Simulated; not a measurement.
## Simulated STM of Ag(100)-p(2x2)-C, hollow site

Wanted: filled- and empty-state images of Ag(100)-p(2x2)-C, hollow site.

Calculated with an electronic-structure code; plane-wave DFT, PBE-D3(BJ), built-in PAW, in the first sound run; inputs show where later runs differ.

## Step 1: The starting structure

The cell holds 17 atoms: 16 Ag and 1 C. Cell: a = 5.784 Å, b = 5.784 Å, c = 24.082 Å, α = 90.0°, β = 90.0°, γ = 90.0°. Vacuum lies along c.

## Step 2: Relaxing the slab

The structure is relaxed first, because levels and dipoles at a surface follow the positions of the outer atoms.

The input, input.yaml:

```yaml
crystal:
  lattice:
    - [5.7841334701, 0.0, 0.0]
    - [0.0, 5.7841334701, 0.0]
    - [0.0, 0.0, 24.082332571]
  atoms:
    - { symbol: Ag, position: [0.25, 0.25, 0.3529558432] }
    - { symbol: Ag, position: [0.25, 0.75, 0.3529558432] }
    - { symbol: Ag, position: [0.75, 0.25, 0.3529558432] }
    - { symbol: Ag, position: [0.75, 0.75, 0.3529558432] }
    - { symbol: Ag, position: [0.0, 0.0, 0.4378728667] }
    - { symbol: Ag, position: [0.0, 0.5, 0.4378728667] }
    - { symbol: Ag, position: [0.5, 0.0, 0.4378728667] }
    - { symbol: Ag, position: [0.5, 0.5, 0.4378728667] }
    - { symbol: Ag, position: [0.25, 0.25, 0.5227898902] }
    - { symbol: Ag, position: [0.25, 0.75, 0.5227898902] }
    - { symbol: Ag, position: [0.75, 0.25, 0.5227898902] }
    - { symbol: Ag, position: [0.75, 0.75, 0.5227898902] }
    - { symbol: Ag, position: [0.0, 0.0, 0.6077069136] }
    - { symbol: Ag, position: [0.0, 0.5, 0.6077069136] }
    - { symbol: Ag, position: [0.5, 0.0, 0.6077069136] }
    - { symbol: Ag, position: [0.5, 0.5, 0.6077069136] }
    - { symbol: C, position: [0.25, 0.25, 0.6470441568] }
kpoints:
  mp_grid: { grid: [5, 5, 1] }
hamiltonian:
  xc: pbe
  dispersion: d3bj
scf:
  occupations: { method: fermi_dirac, width: 0.1 }
  convergence: { dr2_threshold: 1.0e-08 }
efield:
  axis: 3
  dipole_correction: true
  ramp_position: 0.97
  ramp_width: 0.06
relax:
  f_tol: 0.015
  max_steps: 90
  constraints: [{ sites: [0, 1, 2, 3, 4, 5, 6, 7] }]
output:
  write_potential: true
  write_density: true
  volumetric_format: npy
```

The run is started by

```bash
$ dft run input.yaml --threads 4 --pin off --max-ram 12288MiB --backend cpu --events-out ev --progress --plain --runs-dir out
```

Numbers of over 12 decimals in the logs are rounded to 6 here.

Log:

```text
Engine: dft, x86_64-unknown-linux-gnu
Pseudopotentials: kind: paw
Pseudopotential: Ag, paw, valence charge 19, recommended cutoff 420 eV (normal), Ag.paw
Pseudopotential: C, paw, valence charge 4, recommended cutoff 420 eV (normal), C.paw
Functional definition: PBE
  parameter kappa = 0.804
  parameter beta = 0.066725
  exchange = pbe_x(kappa = kappa, mu = beta*pi^2/3)
  correlation = pbe_c(beta = beta)
Crystal: 17 atoms, lattice volume = 805.703 Å³
Basis set: ecut = 420 eV, 15845 PW (Γ), exchange–correlation on 80×80×324 points (8 copies of the dense FFT grid, shifted against one another)
Bands: 185, of which v1, the nominal top of the filled ones, is band 154 counted from 1 (153 counted from 0)
Symmetry: 8 space group operations
Space group: P4mm (ITA 99), of the structure as read, at distance tolerance 9.3e-5 Å
k-points: 6 of 25
Non-local potential: Ag, projectors of the file, l = 0: 3, l = 1: 2, l = 2: 2, l = 3: 1
Non-local potential: C, projectors of the file, l = 0: 2, l = 1: 2, l = 2: 1
PAW form: soft (Blöchl's): semilocal exchange-correlation on the pseudo side does not see the compensation charge
PAW one-centre angular grid: Ag, 590 points (default); XC on 64 Gauss nodes
PAW one-centre angular grid: C, 110 points (default); XC on 64 Gauss nodes
Initial density: superposition of atomic densities (neutral atoms: chi_scale 0, normalization atom), corrected by the library's trained network
Initial wavefunctions: pseudopotential atomic-orbital guess
Functional: x = pbe(κ = 0.804, μ = 0.219515), c = pbe(β = 0.066725)
SCF iter   1: F=—  HF=-121699.459132 eV  |F-HF|=—  |Δ(HF+E_count)|=         —  Δρ=3.19e-3  dr2=3.01e-1  ethr=1.77e-3  p=-0.174 e·Å  D=-3.91e-2 V/Å  ΔV_dip=0.94 eV  dr2_dipole=2.92e-2  V_vac-E_F(+/−)=5.18/4.24 eV  ⟨swp⟩=7.2  Hψ=4516  notcnv=0  defer=67
efield: sawtooth ramp at fractional position 0.9700 (set: `efield.ramp_position`, or a place that a band, a saddle search or an elastic batch's reference lends), width 0.0600; the density the first Hamiltonian is built on has a dipole p = -0.174 e·Å; the dipole correction subtracts the counter field D = -3.91e-2 V/Å, which shifts the + side's vacuum level by +0.94 eV against the − side's; the planar-averaged density in the ramp window peaks in size at 5.8e-6 e/Å³
preconditioner: auto → LDOS  [metal: Δε(μ)=0.039 eV  Ē_g=8.931 eV  σ=0.100 eV  W_gap=0.10  n_scr=156 (ndim 8)  ℏωp=17.6 eV  f_vac=0.603  D(μ)=6.14/eV (n_scr^D=20)  β→1.0]
SCF iter   2: F=—  HF=-121699.465931 eV  |F-HF|=—  |Δ(HF+E_count)|=   6.80e-3  Δρ=1.73e-3  dr2=2.25e-2  ethr=9.76e-5  p=-0.170 e·Å  D=-3.81e-2 V/Å  ΔV_dip=0.92 eV  dr2_dipole=1.06e-3  V_vac-E_F(+/−)=5.23/4.31 eV  ⟨swp⟩=2.0  Hψ=1865  notcnv=0  defer=105
SCF iter   3: F=—  HF=-121699.464613 eV  |F-HF|=—  |Δ(HF+E_count)|=   1.32e-3  Δρ=1.23e-3  dr2=1.38e-2  ethr=7.30e-6  p=-0.173 e·Å  D=-3.88e-2 V/Å  ΔV_dip=0.93 eV  dr2_dipole=8.88e-5  V_vac-E_F(+/−)=5.22/4.28 eV  ⟨swp⟩=2.2  Hψ=1957  notcnv=0  defer=105
SCF iter   4: F=—  HF=-121699.461761 eV  |F-HF|=—  |Δ(HF+E_count)|=   2.85e-3  Δρ=3.52e-4  dr2=1.87e-3  ethr=4.49e-6  p=-0.172 e·Å  D=-3.87e-2 V/Å  ΔV_dip=0.93 eV  dr2_dipole=5.07e-5  V_vac-E_F(+/−)=5.22/4.28 eV  ⟨swp⟩=2.0  Hψ=1525  notcnv=0  defer=105
SCF iter   5: F=—  HF=-121699.461474 eV  |F-HF|=—  |Δ(HF+E_count)|=   2.87e-4  Δρ=1.25e-4  dr2=1.81e-4  ethr=6.06e-7  p=-0.172 e·Å  D=-3.86e-2 V/Å  ΔV_dip=0.93 eV  dr2_dipole=6.15e-6  V_vac-E_F(+/−)=5.22/4.29 eV  ⟨swp⟩=2.0  Hψ=1544  notcnv=0  defer=105
SCF iter   6: F=—  HF=-121699.461451 eV  |F-HF|=—  |Δ(HF+E_count)|=   2.32e-5  Δρ=2.59e-5  dr2=8.27e-6  ethr=5.87e-8  p=-0.172 e·Å  D=-3.86e-2 V/Å  ΔV_dip=0.93 eV  dr2_dipole=7.72e-9  V_vac-E_F(+/−)=5.22/4.29 eV  ⟨swp⟩=2.2  Hψ=1906  notcnv=0  defer=105
SCF iter   7: F=—  HF=-121699.461597 eV  |F-HF|=—  |Δ(HF+E_count)|=   1.46e-4  Δρ=1.01e-5  dr2=9.27e-7  ethr=2.68e-9  p=-0.172 e·Å  D=-3.86e-2 V/Å  ΔV_dip=0.93 eV  dr2_dipole=9.16e-9  V_vac-E_F(+/−)=5.22/4.29 eV  ⟨swp⟩=2.0  Hψ=1588  notcnv=0  defer=105
SCF iter   8: F=—  HF=-121699.461597 eV  |F-HF|=—  |Δ(HF+E_count)|=   4.07e-7  Δρ=3.30e-6  dr2=9.90e-8  ethr=3.01e-10  p=-0.172 e·Å  D=-3.86e-2 V/Å  ΔV_dip=0.93 eV  dr2_dipole=9.28e-10  V_vac-E_F(+/−)=5.22/4.29 eV  ⟨swp⟩=2.0  Hψ=1661  notcnv=0  defer=105
SCF iter   9: F=-121699.461598 eV  HF=-121699.461598 eV  |F-HF|=3.46e-8  |Δ(HF+E_count)|=   8.83e-8  Δρ=1.03e-6  dr2=7.32e-9  ethr=3.25e-12  p=-0.172 e·Å  D=-3.86e-2 V/Å  ΔV_dip=0.93 eV  dr2_dipole=1.67e-10  V_vac-E_F(+/−)=5.22/4.29 eV  ⟨swp⟩=6.7  Hψ=7520  notcnv=0
SCF 1 converged in 9 iterations: F = -121699.461598 eV  dr2 = 7.32e-9
  greatest PAW one-centre occupation: 1.000 electrons in one spin orbital (limit 2), on the Ag atom at site 11 (counted from 0), in its partial waves of l = 0
relax step   1: F+E_penalty+E_count = -121699.46159754 eV  Δ(F+E_penalty+E_count) = +0.000e0 eV  max|allowed force component| = 1.221e0 eV/Å  Δτ_max = 0.0000 Å  (9 SCF iters, accepted)
Initial density: handed on by an earlier stage of this run
Initial wavefunctions: those handed on with the density
iter 1 solved again at ethr=5.16e-5 eV; its pass at ethr=3.10e-3 eV (dr2=1.59e-1 eV) is discarded
SCF iter   1: F=—  HF=-121699.692885 eV  |F-HF|=—  |Δ(HF+E_count)|=         —  Δρ=4.79e-3  dr2=1.70e-1  ethr=5.16e-5  p=-0.172 e·Å  D=-3.86e-2 V/Å  ΔV_dip=0.93 eV  dr2_dipole=2.78e-4  V_vac-E_F(+/−)=5.23/4.30 eV  ⟨swp⟩=2.0  Hψ=4265  notcnv=0  defer=101
efield: sawtooth ramp at fractional position 0.9700 (set: `efield.ramp_position`, or a place that a band, a saddle search or an elastic batch's reference lends), width 0.0600; the density the first Hamiltonian is built on has a dipole p = -0.172 e·Å; the dipole correction subtracts the counter field D = -3.86e-2 V/Å, which shifts the + side's vacuum level by +0.93 eV against the − side's; the planar-averaged density in the ramp window peaks in size at 1.8e-7 e/Å³
preconditioner: auto → LDOS  [metal: Δε(μ)=0.031 eV  Ē_g=8.990 eV  σ=0.100 eV  W_gap=0.08  n_scr=156 (ndim 8)  ℏωp=17.6 eV  f_vac=0.603  D(μ)=6.31/eV (n_scr^D=20)  β→1.0]
SCF iter   2: F=—  HF=-121699.671050 eV  |F-HF|=—  |Δ(HF+E_count)|=   2.18e-2  Δρ=2.29e-3  dr2=5.47e-2  ethr=5.16e-5  p=-0.136 e·Å  D=-3.05e-2 V/Å  ΔV_dip=0.73 eV  dr2_dipole=6.46e-4  V_vac-E_F(+/−)=5.05/4.31 eV  ⟨swp⟩=2.7  Hψ=1798  notcnv=0  defer=101
SCF iter   3: F=—  HF=-121699.660760 eV  |F-HF|=—  |Δ(HF+E_count)|=   1.03e-2  Δρ=6.06e-4  dr2=5.92e-3  ethr=1.78e-5  p=-0.147 e·Å  D=-3.29e-2 V/Å  ΔV_dip=0.79 eV  dr2_dipole=3.12e-5  V_vac-E_F(+/−)=5.10/4.31 eV  ⟨swp⟩=2.0  Hψ=1581  notcnv=0  defer=101
[...]
relax step   4: F+E_penalty+E_count = -121699.81419483 eV  Δ(F+E_penalty+E_count) = -3.354e-2 eV  max|allowed force component| = 1.022e-1 eV/Å  Δτ_max = 0.1307 Å  (9 SCF iters, accepted)
[...]
relax step   5: F+E_penalty+E_count = -121699.82727110 eV  Δ(F+E_penalty+E_count) = -1.308e-2 eV  max|allowed force component| = 3.827e-2 eV/Å  Δτ_max = 0.1108 Å  (9 SCF iters, accepted)
SCF iter   1: F=—  HF=-121699.828071 eV  |F-HF|=—  |Δ(HF+E_count)|=         —  Δρ=2.84e-4  dr2=5.67e-4  ethr=3.64e-6  p=-0.088 e·Å  D=-1.97e-2 V/Å  ΔV_dip=0.48 eV  dr2_dipole=1.87e-5  V_vac-E_F(+/−)=4.81/4.33 eV  ⟨swp⟩=2.8  Hψ=1958  notcnv=0  defer=111
efield: sawtooth ramp at fractional position 0.9700 (set: `efield.ramp_position`, or a place that a band, a saddle search or an elastic batch's reference lends), width 0.0600; the density the first Hamiltonian is built on has a dipole p = -0.088 e·Å; the dipole correction subtracts the counter field D = -1.97e-2 V/Å, which shifts the + side's vacuum level by +0.48 eV against the − side's; the planar-averaged density in the ramp window peaks in size at 4.9e-7 e/Å³
preconditioner: auto → LDOS  [metal: Δε(μ)=0.091 eV  Ē_g=8.996 eV  σ=0.100 eV  W_gap=0.22  n_scr=156 (ndim 8)  ℏωp=17.6 eV  f_vac=0.604  D(μ)=6.45/eV (n_scr^D=20)  β→1.0]
SCF iter   2: F=—  HF=-121699.827998 eV  |F-HF|=—  |Δ(HF+E_count)|=   7.34e-5  Δρ=2.03e-4  dr2=4.38e-4  ethr=1.84e-7  p=-0.088 e·Å  D=-1.98e-2 V/Å  ΔV_dip=0.48 eV  dr2_dipole=4.03e-5  V_vac-E_F(+/−)=4.81/4.33 eV  ⟨swp⟩=3.0  Hψ=2152  notcnv=0  defer=112
SCF iter   3: F=—  HF=-121699.827910 eV  |F-HF|=—  |Δ(HF+E_count)|=   8.74e-5  Δρ=4.96e-5  dr2=2.67e-5  ethr=1.42e-7  p=-0.087 e·Å  D=-1.96e-2 V/Å  ΔV_dip=0.47 eV  dr2_dipole=2.48e-6  V_vac-E_F(+/−)=4.80/4.33 eV  ⟨swp⟩=2.0  Hψ=1831  notcnv=0  defer=112
SCF iter   4: F=—  HF=-121699.827881 eV  |F-HF|=—  |Δ(HF+E_count)|=   2.89e-5  Δρ=2.13e-5  dr2=4.19e-6  ethr=8.66e-9  p=-0.087 e·Å  D=-1.96e-2 V/Å  ΔV_dip=0.47 eV  dr2_dipole=2.51e-7  V_vac-E_F(+/−)=4.80/4.33 eV  ⟨swp⟩=2.8  Hψ=1984  notcnv=0  defer=112
SCF iter   5: F=—  HF=-121699.827978 eV  |F-HF|=—  |Δ(HF+E_count)|=   9.64e-5  Δρ=3.65e-6  dr2=2.14e-7  ethr=1.36e-9  p=-0.087 e·Å  D=-1.96e-2 V/Å  ΔV_dip=0.47 eV  dr2_dipole=5.41e-8  V_vac-E_F(+/−)=4.80/4.33 eV  ⟨swp⟩=2.0  Hψ=1787  notcnv=0  defer=112
SCF iter   6: F=—  HF=-121699.827978 eV  |F-HF|=—  |Δ(HF+E_count)|=   1.66e-7  Δρ=1.76e-6  dr2=3.25e-8  ethr=6.94e-11  p=-0.087 e·Å  D=-1.96e-2 V/Å  ΔV_dip=0.47 eV  dr2_dipole=1.06e-9  V_vac-E_F(+/−)=4.80/4.33 eV  ⟨swp⟩=2.0  Hψ=1562  notcnv=0  defer=112
SCF iter   7: F=-121699.827978 eV  HF=-121699.827978 eV  |F-HF|=1.50e-8  |Δ(HF+E_count)|=   3.46e-8  Δρ=6.27e-7  dr2=4.70e-9  ethr=3.25e-12  p=-0.087 e·Å  D=-1.96e-2 V/Å  ΔV_dip=0.47 eV  dr2_dipole=1.31e-12  V_vac-E_F(+/−)=4.80/4.33 eV  ⟨swp⟩=8.0  Hψ=6509  notcnv=0
SCF 6 converged in 7 iterations: F = -121699.827978 eV  dr2 = 4.70e-9
relax step   6: F+E_penalty+E_count = -121699.82797782 eV  Δ(F+E_penalty+E_count) = -7.067e-4 eV  max|allowed force component| = 3.813e-3 eV/Å  Δτ_max = 0.0128 Å  (7 SCF iters, accepted)
NSCF: frozen V_eff on 6 k-points
the band table was solved once a step of the walk had ended and its energy, with any forces and stress, was formed, with the checks that follow a solve (5344 applications of the Hamiltonian). They found nothing against the state; the energy, forces and stress were not computed again (output.eigenvalues in the input reference)
WARN: The output density's exchange-correlation potential varies sharply where the density is thin. Do not read a vacuum level from v_tot or v_xc, or from such a field of the output density. On a cell that repeats whose density bears no net charge and no dipole along the vacuum's axis use v_es (v_loc + v_h of the components); under efield.dipole_correction with no amplitude use v_es + v_field, which holds any externa [...]
SCF converged after 7 iterations
Free energy (F): -121699.827978 eV
Harris-Foulkes:  -121699.827978 eV  (|F-HF|=1.50e-8)
Internal energy: -121699.621099 eV  (E = F + TS)
E sigma→0 (E₀):  -121699.724539 eV
Entropy (-TS):   -0.206878 eV (-12.169 meV/atom)
Fermi energy:    2.997722 eV
Dipole field:    D = -0.019572 V/Å  (p = -0.087145 e·Å, saw-weighted, corrected)
Work function:   Φ+ = 4.8027 eV   Φ− = 4.3314 eV
Levels:          The Fermi level and band energies are counted from a zero that moves with the ramp; work functions are not
--- Per-component energies (eV) ---
  E_band       = -8092.084784
  E_kinetic    = 8516.435726
  E_local      = -485956.774348  (includes V_loc(G=0)·N_el)
  E_nonlocal   = 1308.584438
  E_hartree    = 239221.279363
  E_xc         = -2999.215455
  E_vxc        = -3808.421063  (∫ρ·V_xc dr)
  E_paw        = -62531.699693  (= ΣΔE_a)
  E_vpaw       = -6592.029399  (= ΣTr[D̂ρ^β])
  E_aug_tail   = 0.005154  (compensation charges beyond the density's cutoff)
  E_efield     = 0.000853  (sawtooth field / dipole correction)
  E_vefield    = -2.446616  (∫n·V_field dr)
  E_ewald      = 180748.738331
  E_disp       = -6.975469  (pairwise vdW)
  E_smearing   = -0.206878  (= −TS)
  E_closure    = -0.000000  (closes the sum)
  Σ components = -121699.827978   (vs F -121699.827978, Δ=0.00e0)
--- Forces (eV/Å), atoms counted from 1 ---
  atom   1  Ag     0.00000000     0.00000000     0.03738911
  atom   2  Ag     0.00000000     0.00000000     0.01907484
  atom   3  Ag     0.00000000    -0.00000000     0.01907484
  atom   4  Ag     0.00000000     0.00000000     0.00373345
  atom   5  Ag    -0.00995034    -0.00995034    -0.02334720
  atom   6  Ag    -0.00995034     0.00995034    -0.02334720
  atom   7  Ag     0.00995034    -0.00995034    -0.02334720
  atom   8  Ag     0.00995034     0.00995034    -0.02334720
  atom   9  Ag     0.00000000    -0.00000000     0.00323959
  atom  10  Ag    -0.00000000     0.00000000     0.00278652
  atom  11  Ag     0.00000000     0.00000000     0.00278652
  atom  12  Ag    -0.00000000     0.00000000    -0.00010477
  atom  13  Ag     0.00381264     0.00381264     0.00228000
  atom  14  Ag     0.00381264    -0.00381264     0.00228000
  atom  15  Ag    -0.00381264     0.00381264     0.00228000
  atom  16  Ag    -0.00381264    -0.00381264     0.00228000
  atom  17  C     -0.00000000    -0.00000000    -0.00374040
  max |Σ_I F_I| component: 2.91e-5 eV/Å
--- Band table (eV; the first three rows and the last of 6) ---
  k-point 0: bands = [... 150 lower, 1.9833, 2.5831, 2.6025, 3.0973, 3.0973, 3.1543, 3.4372, 3.4372, ... 27 higher]
  k-point 1: bands = [... 150 lower, 2.1629, 2.2831, 2.7500, 2.8679, 3.2830, 3.7427, 3.7489, 3.9636, ... 27 higher]
  k-point 2: bands = [... 150 lower, 2.1558, 2.4273, 2.8047, 3.2058, 3.5901, 3.6097, 4.2447, 4.2903, ... 27 higher]
  k-point 5: bands = [... 150 lower, 0.9890, 1.7482, 1.8403, 2.6633, 2.8268, 3.3764, 3.7605, 4.7360, ... 27 higher]
--- Relaxed structure (6 steps of the walk, 6 accepted, 0 SCFs on fresh bases) ---
  F+E_penalty+E_count = -121699.82797782 eV   max|allowed force component| = 3.813e-3 eV/Å
  atoms:
    - { symbol: Ag, position: [0.25, 0.25, 0.352956] }
    - { symbol: Ag, position: [0.25, 0.75, 0.352956] }
    - { symbol: Ag, position: [0.75, 0.25, 0.352956] }
    - { symbol: Ag, position: [0.75, 0.75, 0.352956] }
    - { symbol: Ag, position: [0.0, 0.0, 0.437873] }
    - { symbol: Ag, position: [0.0, 0.5, 0.437873] }
    - { symbol: Ag, position: [0.5, 0.0, 0.437873] }
    - { symbol: Ag, position: [0.5, 0.5, 0.437873] }
    - { symbol: Ag, position: [0.25, 0.25, 0.523533] }
    - { symbol: Ag, position: [0.25, 0.75, 0.522771] }
    - { symbol: Ag, position: [0.75, 0.25, 0.522771] }
    - { symbol: Ag, position: [0.75, 0.75, 0.524261] }
    - { symbol: Ag, position: [-0.00893966, -0.00893966, 0.611151] }
    - { symbol: Ag, position: [-0.00893966, 0.508940, 0.611151] }
    - { symbol: Ag, position: [0.508940, -0.00893966, 0.611151] }
    - { symbol: Ag, position: [0.508940, 0.508940, 0.611151] }
    - { symbol: C, position: [0.25, 0.25, 0.620409] }
```

It took 91 s on 4 threads of Intel Xeon Platinum 8488C (Sapphire Rapids), shared host; peak memory 3.1 GiB; 5.9 min of CPU time.

Relaxation path:

| step | energy less that of the first step (eV) | largest force component (eV/Å) |
| --- | --- | --- |
| 1 | 0.0000 | 1.2209 |
| 2 | -0.1981 | 0.8195 |
| 3 | -0.3191 | 0.1789 |
| 4 | -0.3526 | 0.1022 |
| 5 | -0.3657 | 0.0383 |
| 6 | -0.3664 | 0.0038 |

Forces are held to the 8 operations that the run works with; a distortion that breaks them can't arise in this run.

The atoms that moved most (Å):

| atom | dx | dy | dz | length |
| --- | --- | --- | --- | --- |
| C17 | 0.000 | 0.000 | -0.641 | 0.641 |
| Ag13 | -0.052 | -0.052 | 0.083 | 0.111 |
| Ag15 | 0.052 | -0.052 | 0.083 | 0.111 |
| Ag14 | -0.052 | 0.052 | 0.083 | 0.111 |
| Ag16 | 0.052 | 0.052 | 0.083 | 0.111 |
| Ag12 | 0.000 | 0.000 | 0.035 | 0.035 |
| Ag9 | 0.000 | 0.000 | 0.018 | 0.018 |

Final coordinates:

```cif
data_structure
_symmetry_space_group_name_H-M 'P 1'
_symmetry_Int_Tables_number 1
_cell_length_a 5.7841
_cell_length_b 5.7841
_cell_length_c 24.0823
_cell_angle_alpha 90.000
_cell_angle_beta 90.000
_cell_angle_gamma 90.000
_cell_volume 805.70
loop_
_atom_site_label
_atom_site_type_symbol
_atom_site_fract_x
_atom_site_fract_y
_atom_site_fract_z
_atom_site_occupancy
Ag1 Ag 0.25000 0.25000 0.35296 1
Ag2 Ag 0.25000 0.75000 0.35296 1
Ag3 Ag 0.75000 0.25000 0.35296 1
Ag4 Ag 0.75000 0.75000 0.35296 1
Ag5 Ag 0.00000 0.00000 0.43787 1
Ag6 Ag 0.00000 0.50000 0.43787 1
Ag7 Ag 0.50000 0.00000 0.43787 1
Ag8 Ag 0.50000 0.50000 0.43787 1
Ag9 Ag 0.25000 0.25000 0.52353 1
Ag10 Ag 0.25000 0.75000 0.52277 1
Ag11 Ag 0.75000 0.25000 0.52277 1
Ag12 Ag 0.75000 0.75000 0.52426 1
Ag13 Ag 0.99106 0.99106 0.61115 1
Ag14 Ag 0.99106 0.50894 0.61115 1
Ag15 Ag 0.50894 0.99106 0.61115 1
Ag16 Ag 0.50894 0.50894 0.61115 1
C17 C 0.25000 0.25000 0.62041 1
```

Numbers from this step:

| Quantity | Value |
| --- | --- |
| energy at zero smearing | -121699.7245 eV |
| work function, upper face | 4.803 eV |
| work function, lower face | 4.331 eV |
| dipole along the normal | -0.08714 e·Å |
| step between the vacuum levels | 0.4713 eV |

The relaxation took 6 steps and lowered the energy by 0.37 eV; the largest force on the free atoms ends at 0.0038 eV/Å.

The work function of the upper face is 4.80 eV.

(Part 1 of 3 ends here.)

[Logs are printed without paths, hosts, clocks, repeated set-up lines and the standing remarks that a program may print on its own settings, such as how far it seeks lower states.]

[Hosts, paths, dates, database ids (printed as entryN), source tags and the programs' standing remarks are cut or masked in the printed files.]
